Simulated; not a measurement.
# Is the response still linear at 0.35 V/Å? 1T-CdBr2 monolayer

The dipole of a slab grows in proportion to a weak field along its normal. Does the weak-field slope carry to a strong field?

Set-up. Plane waves with PAW datasets (the program's set soft_2), PBE-D3(BJ); atoms held at their relaxed places, 18 Å of vacuum, dipole correction, cell area 13.82 Å², 12×12 k-points, smearing 0.05 eV. Without field the slab has a gap of 3.30 eV.

```
  run  field (V/Å)  dipole (e·Å)
run 1        −0.10      −0.03550
run 2         0.00       0.00000
run 3         0.10       0.03550
run 4         0.35             ?
```

**Question.** What value belongs in the row marked “?”, and how far can the other rows tell?

A least-squares line through the 3 rows shown has slope 0.355000 and intercept 0.000000; no row lies more than 0.00001 e·Å off it. A perfect conductor with that slope would be 180.95 × 0.35500 / 13.82 = 4.65 Å thick. At 0.35 it gives 0.355000 × 0.35 + 0.000000 = 0.12425 e·Å, beyond the rows fitted. Rounding and scatter of the rows alone allow about ±0.00002 e·Å there.

The run itself gives 0.12429 e·Å: a miss of +0.00004 e·Å. That is under 1 % of the induced dipole, so the response is still linear.

**Limits.** Ions are held, so this is the electronic response. Of the series that stay linear within 1 %, this collection keeps about one in seven, and it keeps all that bend.

Measured cost of this study's runs, whether or not they are used above (CdBr2, 3 atoms, k-mesh 12×12×1, cutoff 420 eV), all on 4 threads of Arm Neoverse V1, shared host:

| run | level | runs | wall time |
| --- | --- | --- | --- |
| cell relaxation | PBE-D3(BJ) | 1 | 24 s |
| SCF, bands and DOS | PBE-D3(BJ) | 2 | 11 s each |
| SCF and bands | PBE-D3(BJ) | 4 | 6.3 to 6.6 s each |
| SCF and bands | PBE, spin-orbit | 2 | 33 s each |

[Logs are printed without paths, hosts, clocks, repeated set-up lines and the standing remarks that a program may print on its own settings, such as how far it seeks lower states.]
